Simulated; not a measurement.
## The antimonene monolayer under a gate

Wanted: Fermi level and gate voltage of the antimonene monolayer as it is charged.

Calculated with an electronic-structure code; plane-wave DFT, PBE-D3(BJ), built-in PAW.

**1. Set-up**

The cell holds 2 atoms: 2 Sb. Cell: a = 4.120 Å, b = 4.120 Å, c = 34.250 Å, α = 90.0°, β = 90.0°, γ = 120.0°. Vacuum lies along c.

**2. Relaxing the slab**

The starting cell is a guess, so the in-plane lattice and the atoms are relaxed first, with the slab cut off from its images along the normal.

The input, input.yaml:

```yaml
crystal:
  lattice:
    - [4.12, 0.0, 0.0]
    - [-2.06, 3.5680246636, 0.0]
    - [0.0, 0.0, 34.249999999]
  atoms:
    - { symbol: Sb, position: [0.6666666667, 0.3333333333, 0.4759124088] }
    - { symbol: Sb, position: [0.3333333333, 0.6666666667, 0.5240875912] }
  periodic: [true, true, false]
kpoints:
  mp_grid: { grid: [12, 12, 1] }
hamiltonian:
  xc: pbe
  dispersion: d3bj
scf:
  occupations: { method: fermi_dirac, width: 0.05 }
  convergence: { dr2_threshold: 1.0e-09 }
relax:
  f_tol: 0.004
  max_steps: 90
  cell: {}
output:
  write_potential: true
  write_density: true
  volumetric_format: npy
```

Launch:

```sh
> dft run input.yaml --threads 4 --pin off --max-ram 16384MiB --backend cpu --events-out ev --progress --plain --runs-dir out
```

Numbers of over 12 decimals in the logs are rounded to 6 here.

Log:

```text
Warning: relax.cell: scf.convergence.dr2_threshold = 1e-9 eV is looser than the 1.47359501995e-10 eV advised for a relaxation that steers and ends on the stress (1e-10 eV for each atom of the cell: 2, times the square of relax.cell.stress_2d_tol = 0.05 N/m over 11.6 Å (the atoms' height at the walk's start and 5 Å past either face), 4.292e-2 GPa, over a crystal's default 0.05). What an SCF threshold leaves in a stress goes as its square root, and in the free energy as the threshold itself, and one threshold admits the most on a small cell: [figures from the program's tests cut] Set scf.convergence.dr2_threshold to 1.47359501995e-10 eV or tighter. [rest of the remark cut]
Engine: dft, x86_64-unknown-linux-gnu
Pseudopotentials: kind: paw
Pseudopotential: Sb, paw, valence charge 15, recommended cutoff 420 eV (normal), Sb.paw
Functional definition: PBE
  parameter kappa = 0.804
  parameter beta = 0.066725
  exchange = pbe_x(kappa = kappa, mu = beta*pi^2/3)
  correlation = pbe_c(beta = beta)
Crystal: 2 atoms, lattice volume = 503.484 Å³
Basis set: ecut = 420 eV, 9751 PW (Γ), exchange–correlation on 60×60×480 points (8 copies of the dense FFT grid, shifted against one another)
Bands: 19, of which v1, the nominal top of the filled ones, is band 15 counted from 1 (14 counted from 0)
Symmetry: 12 space group operations
Space group: P-3m1 (ITA 164), of the structure as read, at distance tolerance 8.0e-5 Å
k-points: 19 of 144
Non-local potential: Sb, projectors of the file, l = 0: 2, l = 1: 2, l = 2: 2, l = 3: 2
PAW form: soft (Blöchl's): semilocal exchange-correlation on the pseudo side does not see the compensation charge
PAW one-centre angular grid: Sb, 590 points (default); XC on 64 Gauss nodes
Initial density: superposition of atomic densities (neutral atoms: chi_scale 0, normalization atom), corrected by the library's trained network
Initial wavefunctions: pseudopotential atomic-orbital guess
Functional: x = pbe(κ = 0.804, μ = 0.219515), c = pbe(β = 0.066725)
SCF iter   1: F=—  HF=-12969.282667 eV  |F-HF|=—  |Δ(HF+E_count)|=         —  Δρ=6.14e-4  dr2=3.29e-3  ethr=1.77e-3  ⟨swp⟩=12.5  Hψ=2884  notcnv=0
preconditioner: auto → Resta (q_TF=auto, 1.705 Å⁻¹)  ε∞=1.4  [insulator: Δε(μ)=1.279 eV  Ē_g=7.827 eV  σ=0.050 eV  W_gap=1.00  n_scr=18 (ndim 8)  ℏωp=5.2 eV  f_vac=0.818  D(μ)=0.00/eV (n_scr^D=0)  ε∞_Penn≈1.4  vacuum switching on, ρ_ref=4.4e-3 e/Å³]
SCF iter   2: F=—  HF=-12969.281671 eV  |F-HF|=—  |Δ(HF+E_count)|=   9.96e-4  Δρ=3.62e-4  dr2=9.95e-4  ethr=1.10e-5  ⟨swp⟩=3.2  Hψ=985  notcnv=0
SCF iter   3: F=—  HF=-12969.282326 eV  |F-HF|=—  |Δ(HF+E_count)|=   6.55e-4  Δρ=1.29e-4  dr2=7.33e-5  ethr=3.32e-6  ⟨swp⟩=2.9  Hψ=773  notcnv=0
SCF iter   4: F=—  HF=-12969.282428 eV  |F-HF|=—  |Δ(HF+E_count)|=   1.02e-4  Δρ=3.73e-5  dr2=6.35e-6  ethr=2.44e-7  ⟨swp⟩=3.0  Hψ=759  notcnv=0
SCF iter   5: F=—  HF=-12969.282437 eV  |F-HF|=—  |Δ(HF+E_count)|=   9.22e-6  Δρ=1.06e-5  dr2=7.05e-7  ethr=2.12e-8  ⟨swp⟩=2.9  Hψ=725  notcnv=0
SCF iter   6: F=—  HF=-12969.282453 eV  |F-HF|=—  |Δ(HF+E_count)|=   1.64e-5  Δρ=2.44e-6  dr2=3.29e-8  ethr=2.35e-9  ⟨swp⟩=3.0  Hψ=731  notcnv=0
SCF iter   7: F=—  HF=-12969.282453 eV  |F-HF|=—  |Δ(HF+E_count)|=   2.87e-8  Δρ=3.63e-7  dr2=1.20e-9  ethr=1.10e-10  ⟨swp⟩=3.0  Hψ=763  notcnv=0
SCF iter   8: F=-12969.282453 eV  HF=-12969.282453 eV  |F-HF|=3.18e-10  |Δ(HF+E_count)|=   1.75e-9  Δρ=7.54e-8  dr2=3.91e-11  ethr=3.33e-12  ⟨swp⟩=11.0  Hψ=2287  notcnv=0
SCF 1 converged in 8 iterations: F = -12969.282453 eV  dr2 = 3.91e-11
  greatest PAW one-centre occupation: 0.996 electrons in one spin orbital (limit 2), on the Sb atom at site 1 (counted from 0), in its partial waves of l = 2
relax step   1: F+E_penalty+E_count = -12969.28245339 eV  Δ(F+E_penalty+E_count) = +0.000e0 eV  max|allowed force component| = 1.606e-1 eV/Å  Δτ_max = 0.0000 Å  P = -0.632 N/m  Ω = 503.484 Å³  fix = [c, alpha, beta]  reactions: c -0.000 N/m  (8 SCF iters, accepted)
Crystal: 2 atoms, lattice volume = 497.962 Å³
Basis set: ecut = 420 eV, 9655 PW (Γ), exchange–correlation on 60×60×480 points (8 copies of the dense FFT grid, shifted against one another)
Initial density: handed on by an earlier stage of this run
Initial wavefunctions: those handed on with the density
iter 1 solved again at ethr=6.00e-6 eV; its pass at ethr=3.10e-3 eV (dr2=1.80e-3 eV) is discarded
SCF iter   1: F=—  HF=-12969.284028 eV  |F-HF|=—  |Δ(HF+E_count)|=         —  Δρ=4.42e-4  dr2=1.57e-3  ethr=6.00e-6  ⟨swp⟩=2.6  Hψ=2652  notcnv=0
preconditioner: auto → Resta (q_TF=auto, 1.708 Å⁻¹)  ε∞=1.4  [insulator: Δε(μ)=1.345 eV  Ē_g=7.950 eV  σ=0.050 eV  W_gap=1.00  n_scr=18 (ndim 8)  ℏωp=5.3 eV  f_vac=0.818  D(μ)=0.00/eV (n_scr^D=0)  ε∞_Penn≈1.4  vacuum switching on, ρ_ref=4.6e-3 e/Å³]
SCF iter   2: F=—  HF=-12969.283579 eV  |F-HF|=—  |Δ(HF+E_count)|=   4.49e-4  Δρ=2.32e-4  dr2=1.92e-4  ethr=5.23e-6  ⟨swp⟩=3.2  Hψ=703  notcnv=0
SCF iter   3: F=—  HF=-12969.283550 eV  |F-HF|=—  |Δ(HF+E_count)|=   2.88e-5  Δρ=5.58e-5  dr2=1.60e-5  ethr=6.40e-7  ⟨swp⟩=2.9  Hψ=695  notcnv=0
SCF iter   4: F=—  HF=-12969.283554 eV  |F-HF|=—  |Δ(HF+E_count)|=   3.54e-6  Δρ=1.16e-5  dr2=5.75e-7  ethr=5.34e-8  ⟨swp⟩=3.8  Hψ=739  notcnv=0
SCF iter   5: F=—  HF=-12969.283571 eV  |F-HF|=—  |Δ(HF+E_count)|=   1.69e-5  Δρ=2.13e-6  dr2=2.16e-8  ethr=1.92e-9  ⟨swp⟩=3.6  Hψ=752  notcnv=0
SCF iter   6: F=—  HF=-12969.283571 eV  |F-HF|=—  |Δ(HF+E_count)|=   1.64e-8  Δρ=5.67e-7  dr2=1.03e-9  ethr=7.21e-11  ⟨swp⟩=2.9  Hψ=722  notcnv=0
SCF iter   7: F=-12969.283571 eV  HF=-12969.283571 eV  |F-HF|=7.28e-12  |Δ(HF+E_count)|=   1.78e-9  Δρ=8.18e-8  dr2=2.60e-11  ethr=3.33e-12  ⟨swp⟩=11.4  Hψ=2392  notcnv=0
SCF 2 converged in 7 iterations: F = -12969.283571 eV  dr2 = 2.60e-11
relax step   2: F+E_penalty+E_count = -12969.28357067 eV  Δ(F+E_penalty+E_count) = -1.117e-3 eV  max|allowed force component| = 2.883e-1 eV/Å  Δτ_max = 0.0208 Å  P = -0.054 N/m  Ω = 497.962 Å³  energy of the carried Pulay correction = +1.332e-4 eV  fix = [c, alpha, beta]  reactions: c -0.000 N/m  (7 SCF iters, accepted)
Crystal: 2 atoms, lattice volume = 494.703 Å³
iter 1 solved again at ethr=3.72e-6 eV; its pass at ethr=3.10e-3 eV (dr2=1.12e-3 eV) is discarded
SCF iter   1: F=—  HF=-12969.289924 eV  |F-HF|=—  |Δ(HF+E_count)|=         —  Δρ=3.46e-4  dr2=1.24e-3  ethr=3.72e-6  ⟨swp⟩=3.0  Hψ=2542  notcnv=0
preconditioner: auto → Resta (q_TF=auto, 1.710 Å⁻¹)  ε∞=1.4  [insulator: Δε(μ)=1.240 eV  Ē_g=7.919 eV  σ=0.050 eV  W_gap=1.00  n_scr=18 (ndim 8)  ℏωp=5.3 eV  f_vac=0.816  D(μ)=0.00/eV (n_scr^D=0)  ε∞_Penn≈1.4  vacuum switching on, ρ_ref=4.5e-3 e/Å³]
SCF iter   2: F=—  HF=-12969.289519 eV  |F-HF|=—  |Δ(HF+E_count)|=   4.05e-4  Δρ=1.84e-4  dr2=9.38e-5  ethr=3.72e-6  ⟨swp⟩=3.9  Hψ=755  notcnv=0
SCF iter   3: F=—  HF=-12969.289498 eV  |F-HF|=—  |Δ(HF+E_count)|=   2.02e-5  Δρ=6.28e-5  dr2=1.21e-5  ethr=3.13e-7  ⟨swp⟩=2.9  Hψ=675  notcnv=0
SCF iter   4: F=—  HF=-12969.289498 eV  |F-HF|=—  |Δ(HF+E_count)|=   3.26e-7  Δρ=8.88e-6  dr2=3.20e-7  ethr=4.04e-8  ⟨swp⟩=2.1  Hψ=465  notcnv=0
SCF iter   5: F=—  HF=-12969.289516 eV  |F-HF|=—  |Δ(HF+E_count)|=   1.77e-5  Δρ=9.60e-7  dr2=1.26e-8  ethr=1.07e-9  ⟨swp⟩=3.1  Hψ=744  notcnv=0
SCF iter   6: F=-12969.289516 eV  HF=-12969.289516 eV  |F-HF|=2.82e-10  |Δ(HF+E_count)|=   1.47e-9  Δρ=3.99e-7  dr2=4.24e-10  ethr=3.33e-12  ⟨swp⟩=12.3  Hψ=2617  notcnv=0
SCF 3 converged in 6 iterations: F = -12969.289516 eV  dr2 = 4.24e-10
relax step   3: F+E_penalty+E_count = -12969.28951572 eV  Δ(F+E_penalty+E_count) = -5.945e-3 eV  max|allowed force component| = 2.878e-2 eV/Å  Δτ_max = 0.0166 Å  P = -0.144 N/m  Ω = 494.703 Å³  energy of the carried Pulay correction = +2.125e-4 eV  fix = [c, alpha, beta]  reactions: c -0.000 N/m  (6 SCF iters, accepted)
[...]
relax step   4: F+E_penalty+E_count = -12969.29024641 eV  Δ(F+E_penalty+E_count) = -7.307e-4 eV  max|allowed force component| = 8.753e-3 eV/Å  Δτ_max = 0.0045 Å  P = -0.042 N/m  Ω = 491.425 Å³  energy of the carried Pulay correction = +2.928e-4 eV  fix = [c, alpha, beta]  reactions: c -0.000 N/m  (6 SCF iters, accepted)
[...]
relax step   5: F+E_penalty+E_count = -12969.29029678 eV  Δ(F+E_penalty+E_count) = -5.036e-5 eV  max|allowed force component| = 7.892e-4 eV/Å  Δτ_max = 0.0002 Å  P = -0.003 N/m  Ω = 490.643 Å³  energy of the carried Pulay correction = +3.120e-4 eV  fix = [c, alpha, beta]  reactions: c -0.000 N/m  (4 SCF iters, accepted)
Initial wavefunctions: pseudopotential atomic-orbital guess (no wavefunctions were taken with the density)
iter 1 solved again at ethr=1.42e-6 eV; its pass at ethr=3.10e-3 eV (dr2=4.25e-4 eV) is discarded
SCF iter   1: F=—  HF=-12969.289948 eV  |F-HF|=—  |Δ(HF+E_count)|=         —  Δρ=8.77e-6  dr2=4.70e-8  ethr=1.42e-6  ⟨swp⟩=4.6  Hψ=4144  notcnv=0
eigensolver tolerance schedule: the retry pair's looser diagonalisation over-reported the residual by 9039.00 of it (diagonalisation noise at an unbounded share of the residual, at the tolerance the schedule requests for it); recorded, not acted on — ethr = c·dr2/N_el stays at c = 1.0e-1
preconditioner: auto → Resta (q_TF=auto, 1.712 Å⁻¹)  ε∞=1.4  [insulator: Δε(μ)=1.175 eV  Ē_g=7.924 eV  σ=0.050 eV  W_gap=1.00  n_scr=18 (ndim 8)  ℏωp=5.3 eV  f_vac=0.816  D(μ)=0.00/eV (n_scr^D=0)  ε∞_Penn≈1.4  vacuum switching on, ρ_ref=4.6e-3 e/Å³]
SCF iter   2: F=—  HF=-12969.289967 eV  |F-HF|=—  |Δ(HF+E_count)|=   1.83e-5  Δρ=4.64e-6  dr2=1.43e-8  ethr=1.57e-10  ⟨swp⟩=5.2  Hψ=1108  notcnv=0
SCF iter   3: F=—  HF=-12969.289967 eV  |F-HF|=—  |Δ(HF+E_count)|=   4.52e-8  Δρ=8.05e-7  dr2=2.50e-9  ethr=4.75e-11  ⟨swp⟩=2.6  Hψ=666  notcnv=0
SCF iter   4: F=-12969.289967 eV  HF=-12969.289967 eV  |F-HF|=8.73e-11  |Δ(HF+E_count)|=  9.42e-10  Δρ=2.47e-7  dr2=1.41e-10  ethr=3.33e-12  ⟨swp⟩=17.5  Hψ=3130  notcnv=0
SCF 6 converged in 4 iterations: F = -12969.289967 eV  dr2 = 1.41e-10
relax step   6: F+E_penalty+E_count = -12969.28996665 eV  Δ(F+E_penalty+E_count) = +3.301e-4 eV  max|allowed force component| = 7.154e-4 eV/Å  Δτ_max = 0.0000 Å  P = -0.002 N/m  Ω = 490.643 Å³  fix = [c, alpha, beta]  reactions: c -0.000 N/m  stress off target by 1.96e-3 N/m on what of the cell is left free  SCF on the basis re-selected at this cell (its energy is not comparable with the rows above)  (4 SCF iters)
basis re-selected at this cell: Δ(F+E_penalty+E_count) = +3.301e-4 eV, ΔP = +0.001 N/m vs the last step (what re-selecting the basis moved, of the pressure what is left beyond the Pulay correction that the steps carried, after the strain that the cell walked since its last selection, with what the two solves' SCF thresholds leave and, on support functions, any second-order correction that the steps lacked; it is no m [...]
SCF converged after 4 iterations
Free energy (F): -12969.289967 eV
Harris-Foulkes:  -12969.289967 eV  (|F-HF|=8.73e-11)
Internal energy: -12969.289966 eV  (E = F + TS)
E sigma→0 (E₀):  -12969.289966 eV
Entropy (-TS):   -0.000001 eV (-0.000 meV/atom)
Fermi energy:    -4.134718 eV
--- Per-component energies (eV) ---
  E_band       = -757.497780
  E_kinetic    = 412.964947
  E_local      = -45684.554891  (includes V_loc(G=0)·N_el)
  E_nonlocal   = 724.320866
  E_hartree    = 22484.778244
  E_xc         = -275.933369
  E_vxc        = -191.066719  (∫ρ·V_xc dr)
  E_paw        = -9150.587544  (= ΣΔE_a)
  E_vpaw       = -988.719344  (= ΣTr[D̂ρ^β])
  E_aug_tail   = -0.000003  (compensation charges beyond the density's cutoff)
  E_ewald      = 18520.195141
  E_disp       = -0.473357  (pairwise vdW)
  E_smearing   = -0.000001  (= −TS)
  E_closure    = 0.000000  (closes the sum)
  Σ components = -12969.289967   (vs F -12969.289967, Δ=0.00e0)
--- Forces (eV/Å), atoms counted from 1 ---
  atom   1  Sb    -0.00000000    -0.00000000     0.00071538
  atom   2  Sb     0.00000000     0.00000000    -0.00071538
  max |Σ_I F_I| component: 9.25e-18 eV/Å
--- 2D stress c σ (N/m, compression-positive) ---
       -0.001957      -0.000000      -0.000000
       -0.000000      -0.001957      -0.000000
       -0.000000      -0.000000      -0.000000
  P = ½ c Tr σ = -0.0020 N/m
--- Band table (eV; the first three rows and the last of 19) ---
  k-point 0: bands = [... 11 lower, -11.1811, -5.5094, -4.6929, -4.6929, -3.0280, -1.9088, -1.9088, -0.5437]
  k-point 1: bands = [... 11 lower, -11.1709, -5.4736, -5.4405, -4.8716, -2.5622, -1.9873, -1.7413, -0.4340]
  k-point 2: bands = [... 11 lower, -11.1739, -6.5631, -5.3956, -5.2661, -2.9512, -1.4250, -1.3765, -0.1789]
  k-point 18: bands = [... 11 lower, -13.2789, -8.3764, -6.6493, -6.6493, -3.3739, -1.2021, -1.2021, 1.8355]
  the weakly bound empty levels are not read free of the cell's end (no_gap_told)
--- Relaxed structure (5 steps of the walk, 5 accepted, 1 SCFs on fresh bases) ---
  F+E_penalty+E_count = -12969.28996665 eV   max|allowed force component| = 7.154e-4 eV/Å   (the final SCF, on the basis selected at the relaxed cell)
  cell:  # Å, volume = 490.6427 Å³
    - [4.067121, 0, 0]
    - [-2.033560, 3.522230, 0]
    - [0, 0, 34.249999999]
  atoms:
    - { symbol: Sb, position: [0.666667, 0.333333, 0.475898] }
    - { symbol: Sb, position: [0.333333, 0.666667, 0.524102] }
```

Wall time 13 s (4 threads of Intel Xeon Platinum 8375C at 2.90GHz (Ice Lake), shared host); peak memory 0.88 GiB.

Relaxation path:

```tsv
step	energy less that of the first step (eV)	largest force component (eV/Å)	volume (Å³)
1	0.0000	0.1606	503.48
2	-0.0011	0.2883	497.96
3	-0.0071	0.0288	494.70
4	-0.0078	0.0088	491.43
5	-0.0078	0.0008	490.64
6*	-0.0075	0.0007	490.64
```

Relaxation steps marked * repeat the geometry before them on a plane-wave basis chosen anew for their cell, so energy and pressure can jump there.

Forces are held to the 12 operations that the run works with; a distortion that breaks them can't arise in this run.

```tsv
cell as run	before	after	change
a (Å)	4.120	4.067	-1.3 %
b (Å)	4.120	4.067	-1.3 %
```

The relaxed structure:

```cif
data_structure
_symmetry_space_group_name_H-M 'P 1'
_symmetry_Int_Tables_number 1
_cell_length_a 4.0671
_cell_length_b 4.0671
_cell_length_c 34.2500
_cell_angle_alpha 90.000
_cell_angle_beta 90.000
_cell_angle_gamma 120.000
_cell_volume 490.64
loop_
_atom_site_label
_atom_site_type_symbol
_atom_site_fract_x
_atom_site_fract_y
_atom_site_fract_z
_atom_site_occupancy
Sb1 Sb 0.66667 0.33333 0.47590 1
Sb2 Sb 0.33333 0.66667 0.52410 1
```

The lattice constant a goes from 4.120 to 4.067 Å.

(Part 1 of 3 ends here.)

[Logs are printed without paths, hosts, clocks, repeated set-up lines and the standing remarks that a program may print on its own settings, such as how far it seeks lower states.]

[Hosts, paths, dates, database ids (printed as entryN), source tags and the programs' standing remarks are cut or masked in the printed files.]

[Maps of the electrostatic potential energy from the program leave out the sawtooth potential of an applied field or a dipole correction, so their vacuum need not be flat; planar profiles and work functions include it.]
